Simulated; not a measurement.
# Charge state −1 of Si_Ga in GaN (F-43m), part 2 of 2

Wanted: the geometry of Si_Ga at charge −1 in GaN (F-43m), and the states that it brings. We take a cell of 54 host atoms with 1 Ga taken out and 1 Si put in.

Plane-wave PAW DFT, r2SCAN; relaxation and single points of a defect supercell at fixed charge in a uniform background.

So far: The starting structure; Geometry, r2SCAN.

### 3. Single point on the relaxed structure

Level of this step: plane-wave PAW DFT, r2SCAN; single point of a charged defect supercell on the structure relaxed with r2SCAN; PAW set soft_1.

This run also reports how far each state near the gap is spread, and the spin density at the nuclei.

qm1_M2.point/input.yaml

```yaml
crystal:
  checkpoint: "../qm1_M2.relax.run"
  host: checkpoint
total_charge: -1
basis:
  ecutwfc: 500
  xc_grid: 2
hamiltonian:
  xc: r2scan
  pseudopotentials: { kind: paw, paw: { folder: soft_1 } }
kpoints:
  mp_grid: { grid: [2, 2, 2], shift: [0.5, 0.5, 0.5] }
magnetization:
  spin_polarized: true
  initial_magnetization: 2
  spin_locking: { lock_magnetization: hard }
scf:
  occupations: { method: fixed }
  max_iter: 60
output:
  forces: true
  eigenvalues: true
  charged_corrections:
    epsilon: 6.0
    static_epsilon: 10.56
    defect_position: [0.333333, 0.666667, 0.666667]
  eigenstates: { localisation: true }
  populations: true
  efg: {}
checkpoint:
  read: "../qm1_M2.relax.run"
  write: "../qm1_M2.point.run"
  compress: false
  write_wavefunctions: false
  write_every: 100000
```

Run with:

```sh
> dft run input.yaml --threads 4 --pin off --max-ram 15073MiB --backend cpu --events-out ev --progress --plain --runs-dir out
```

Numbers of over 12 decimals in the logs are rounded to 6 here.

The program printed:

```text
[...]
Warning: the atoms were moved onto the symmetric positions of the space group found under crystal.symmetry.tolerance 1.0e-5 (fractional; [...]
[...]
Warning: checkpoint.read: the run can stay near the saved state's solution: 9 site(s) moved relative to the saved geometry (max |Δs| = 2.072e-6 fractional); [...]
crystal.checkpoint: the structure is that of <dir>, a `relax` run, at its step 8: its result, under r2scan at a charge of -1 e; 54 atoms read, 0 with a starting moment; crystal.structure_sha256 for this input is
[...]
Crystal: 54 atoms, lattice volume = 614.353 Å³
Basis set: ecut = 500 eV, 15593 PW (Γ), exchange–correlation on 144×144×144 points (8 copies of the dense FFT grid, shifted against one another)
Bands: 294, of which v1, the nominal top of the filled ones, is band 239 counted from 1 (238 counted from 0)
Symmetry: 2 space group operations
[...]
k-points: 3 of 8 (time reversal used)
[...]
Starting moments: Σ|m| = 2 μB on 54 of 54 sites; this step starts from the density that it was given
[...]
SCF iter   1: F=—  HF=-109596.980208 eV  |F-HF|=—  |Δ(HF+E_count)|=         —  Δρ=9.72e-7 (↑9.69e-7 ↓9.72e-7)  dr2=1.05e-8  dr2_τ=8.11e-9  dr2_m=2.11e-9  M=2.000 μB ∫|m|=2.066 μB  β_m=1.20  ethr=8.87e-8  ⟨swp⟩=4.0  Hψ=10468  notcnv=0  defer=312
eigensolver tolerance schedule: the retry pair's looser diagonalisation over-reported the residual by 40561.27 of it (diagonalisation noise at an unbounded share of the residual, at the tolerance the schedule requests for it); [...]
[...]
SCF iter   2: F=—  HF=-109596.980153 eV  |F-HF|=—  |Δ(HF+E_count)|=   5.45e-5  Δρ=5.89e-7 (↑5.84e-7 ↓5.89e-7)  dr2=6.05e-9  dr2_τ=3.98e-11  dr2_m=9.81e-11  M=2.000 μB ∫|m|=2.066 μB  β_m=1.20  ethr=2.19e-12  ⟨swp⟩=11.7  Hψ=9735  notcnv=0  κ⁻¹=1.0e0(r=1)
SCF iter   3: F=-109596.980153 eV  HF=-109596.980153 eV  |F-HF|=3.96e-9  |Δ(HF+E_count)|=   4.54e-9  Δρ=4.46e-7 (↑4.44e-7 ↓4.46e-7)  dr2=3.70e-9  dr2_τ=1.69e-11  dr2_m=5.84e-12  M=2.000 μB ∫|m|=2.066 μB  ethr=1.27e-12  ⟨swp⟩=1.0  Hψ=3361  notcnv=0
SCF 1 converged in 3 iterations: F = -109596.980153 eV  dr2 = 3.70e-9
[...]
this state was not tested for a lower state beside it, because the mixer in use, unlike msr1, does not test its closes by its own steps (another_mixer; see scf.mixing.algorithm and scf.lower_state_search)
SCF converged after 3 iterations
Magnetization: 2.0000 μB (240.0000 up, 238.0000 down)
Absolute magnetization: 2.0276 μB (∫|ρ↑−ρ↓|, with the PAW one-centre terms)
[...]
Per-site moments (μB) at R_I (Å): [(0.00443702, 0.802862), (0.019817, 0.801723), (0.00420353, 0.802001), [... 51 left out ...]
Free energy (F): -109596.980153 eV
[...]
Internal energy: -109596.980153 eV  (E = F + TS)
E sigma→0 (E₀):  -109596.980153 eV
Fermi energy:    12.888067 (↑ 13.597377, ↓ 9.268242) eV
[...]
--- Forces (eV/Å), atoms counted from 1 ---
  atom   1  Ga    -0.00018694    -0.00009300    -0.00087379
  atom   2  N     -0.00005518    -0.00047108     0.00017814
  [... 2 atoms left out ...]
  atom   5  Ga     0.00086165    -0.00039214     0.00036342
  [... 7 atoms left out ...]
  atom  13  Ga     0.00060192    -0.00048273     0.00063226
  [... 3 atoms left out ...]
  atom  17  Ga     0.00040029    -0.00053777     0.00033401
  atom  18  N     -0.00009475     0.00055895    -0.00043506
  [... 10 atoms left out ...]
  atom  29  Ga    -0.00007481     0.00136774    -0.00007481
  atom  30  N      0.00121241    -0.00065471     0.00121241
  [... 2 atoms left out ...]
  atom  33  Ga     0.00033401    -0.00053777     0.00040029
  atom  34  N     -0.00043506     0.00055895    -0.00009475
  atom  35  Si    -0.00175965     0.00067425    -0.00175965
  atom  36  N      0.00079966    -0.00069379     0.00079966
  [... 18 atoms left out ...]
  max |Σ_I F_I| component: 5.63e-3 eV/Å
--- PAW observables at the nuclei: V_zz in 10²¹ V/m², potentials from the cell's mean, atoms counted from 1 ---
  [... 8 lines on atoms farther from the defect left out ...]
  atom   5  Ga V_zz =    +3.193695   η = 0.3327   by run symmetry: allowed
            electrostatic potential = -4135.021507 V   contact ρ = 191346.797589 e/Å³   contact ρ_s (e/Å³): all electrons +1.720883, valence +1.689273
  [... 14 lines on atoms farther from the defect left out ...]
  atom  13  Ga V_zz =    +3.200724   η = 0.3334   by run symmetry: allowed
[...]
atom  17  Ga V_zz =    +3.279039   η = 0.4466   by run symmetry: allowed
[...]
atom  18  N  V_zz =    +0.759574   η = 0.2666   by run symmetry: allowed
[...]
atom  29  Ga V_zz =    +3.278292   η = 0.4482   by run symmetry: allowed
[...]
atom  30  N  V_zz =    +0.760816   η = 0.2690   by run symmetry: allowed
[...]
atom  33  Ga V_zz =    +3.279039   η = 0.4466   by run symmetry: allowed
[...]
atom  34  N  V_zz =    +0.759574   η = 0.2666   by run symmetry: allowed
[...]
atom  35  Si V_zz =    -0.222462   η = 0.0101   by run symmetry: allowed
[...]
atom  36  N  V_zz =    +0.898457   η = 0.0007   by run symmetry: allowed
[...]
--- Charged-cell corrections in eV (Makov–Payne, q = -1.000 e, ε = 6.000 of the electrons, 10.560 with the ions) ---
[...]
E_corr1          = +0.407697  (monopole, q²α_M/2εL)
  F Makov-Payne    = n/a  (the rows are of the electrons' constant alone; dft place-levels tells what screens the charge)
[...]
--- Band table (eV; the first three rows and the last of 6) ---
[...]
[... further k-points left out ...]
--- Löwdin populations: 54 sites ---
  site symbol       q [e]    m [muB]
     0     Ga     12.1955     0.0305
     1      N      5.8188     0.0258
  [... 2 atoms left out ...]
     4     Ga     12.2100     0.0520
  [... 7 atoms left out ...]
    12     Ga     12.2101     0.0520
  [... 3 atoms left out ...]
    16     Ga     12.2062     0.0462
    17      N      5.8305     0.0369
  [... 10 atoms left out ...]
    28     Ga     12.2062     0.0462
    29      N      5.8304     0.0369
  [... 2 atoms left out ...]
    32     Ga     12.2062     0.0462
    33      N      5.8305     0.0369
    34     Si      2.6756     0.0636
    35      N      5.8348     0.0487
  [... 18 atoms left out ...]
  spilling = 0.002054 (of n_electrons = 478.000000)
```

Wall time 2.2 min (4 threads of Arm Neoverse V1, shared host); peak memory 4.6 GiB; 8.2 min of CPU time.

Reading the cycles: dr2 is the Hartree energy of the density residual (eV), the measure of convergence; HF is the Harris–Foulkes estimate of the energy, which meets the free energy F at convergence.

States next to the filling edge at the first k-point, on the run's own zero (eigenstates.tsv). The participation number counts the atoms that a state is spread over, of 54; bands count from 0.

```tsv
spin	band	energy (eV)	occupation	participation	largest share on	share
down	232	8.586	1.00	28.3	N38	0.08
down	233	8.616	1.00	31.3	N6	0.05
down	234	8.814	1.00	34.2	N50	0.05
down	235	8.814	1.00	34.2	N38	0.05
down	236	9.268	1.00	31.9	N2	0.05
down	237	9.268	1.00	31.9	N44	0.05
down	238	12.179	0.00	53.1	N20	0.02
down	239	13.812	0.00	47.3	Si35	0.04
down	240	13.890	0.00	46.5	Si35	0.04
down	241	13.890	0.00	46.6	Si35	0.04
down	242	14.031	0.00	52.1	Ga23	0.03
up	234	8.767	1.00	34.2	N50	0.05
up	235	8.767	1.00	34.2	N38	0.05
up	236	9.221	1.00	31.8	N44	0.05
up	237	9.221	1.00	31.8	N2	0.05
up	238	12.022	1.00	52.8	N20	0.02
up	239	13.597	1.00	44.7	Si35	0.05
up	240	13.707	0.00	46.1	Si35	0.04
up	241	13.707	0.00	46.1	Si35	0.04
up	242	13.917	0.00	52.5	Ga23	0.03
up	243	14.260	0.00	43.4	Ga13	0.04
up	244	14.260	0.00	43.4	Ga5	0.04
```

Under r2SCAN at the first k-point of a 2×2×2 shifted mesh, the highest filled state is spin up, spread over 45 of 54 atoms, and the lowest empty one, 1.42 eV below it, is spin down, spread over 53 of 54 atoms.

Löwdin populations of the atoms near the centre, and their excess over far atoms of the same element, which can also hold differences between inequivalent host sites (the log counts sites from 0):

```tsv
atom	distance from the centre (Å)	electrons	excess
Si35	0.01	2.676	-
N36	1.78	5.835	0.019
N18	1.78	5.830	0.015
N34	1.79	5.830	0.015
N30	1.79	5.830	0.015
Ga17	3.17	12.206	0.010
Ga5	3.17	12.210	0.014
Ga13	3.17	12.210	0.014
```

The atoms' spheres hold 0.81 of the 2 μB, none over 0.04 μB.

Isotropic hyperfine couplings from the contact spin densities (Fermi contact term with core polarisation, no dipolar part), the largest:

```tsv
atom	isotope	distance from the centre (Å)	contact spin density (e/Å³)	A (MHz)
Ga25	69Ga	3.18	1.72	137.3
Ga47	69Ga	3.18	1.72	137.3
Ga5	69Ga	3.17	1.72	137.2
Ga21	69Ga	3.17	1.72	137.2
Ga13	69Ga	3.17	1.72	137.1
Ga51	69Ga	3.18	1.72	137.1
Ga29	69Ga	3.17	1.53	121.8
Ga17	69Ga	3.17	1.53	121.8
Ga33	69Ga	3.17	1.53	121.8
Ga23	69Ga	3.17	1.42	113.3
```

### 4. Summary of results

| Quantity | Value |
| --- | --- |
| charge | −1 |
| total moment | 2.00 μB, locked in the input |
| energy over the lowest state of this charge, uncorrected | 0.48 eV |
| energy gained in the first finished relaxation of this state as set up | 2.01 eV, from the randomly displaced start |
| largest displacement from the ideal sites | 0.17 Å |
| neighbours of Si35 | N 1.78, N 1.78, N 1.78, N 1.79, Ga 3.16, Ga 3.16, Ga 3.16, Ga 3.18, Ga 3.18, Ga 3.18, Ga 3.18, Ga 3.18, Ga 3.18, Ga 3.19 Å |
| move of Si35 off its site | 0.01 Å |
| highest filled state at the first k-point | spin up, spread over 45 of 54 atoms |
| lowest empty state at the first k-point | 1.42 eV below it, spin down, spread over 53 of 54 atoms |

In words: At charge −1 the cell relaxes by 2.01 eV from its start (a figure that depends in part on that start) in its first finished relaxation; after the last one (r2SCAN) atoms stand up to 0.17 Å from the ideal sites; at the first k-point the highest filled state is spread over 45 of 54 atoms and the lowest empty one lies 1.42 eV below it. Another run of this charge, with another spin or start, lies 0.48 eV lower under r2SCAN at a 2×2×2 shifted mesh, so this is not the ground state. The energy fell by 2.011 eV from the randomly displaced start; against the sites as typed, N36 ends farthest off, by 0.17 Å, once the mean shift is taken out. Under r2SCAN the spin or a carrier reads as spread out; as far as it is, those hyperfine couplings shrink as the cell grows and aren't those of a centre alone. Keep in mind: r2SCAN makes the gap too small and tends to spread out bound carriers.

[Logs are printed without paths, hosts, clocks, repeated set-up lines and the standing remarks that a program may print on its own settings, such as how far it seeks lower states.]

[Hosts, paths, dates, database ids (printed as entryN), source tags and the programs' standing remarks are cut or masked in the printed files.]

[A defect's name tells the site on which it was built; relaxed atoms can leave that site.]

[For some hosts the program warned that the k-mesh of the response run may be too coarse for force constants and the static dielectric constant; such warnings are not shown here.]
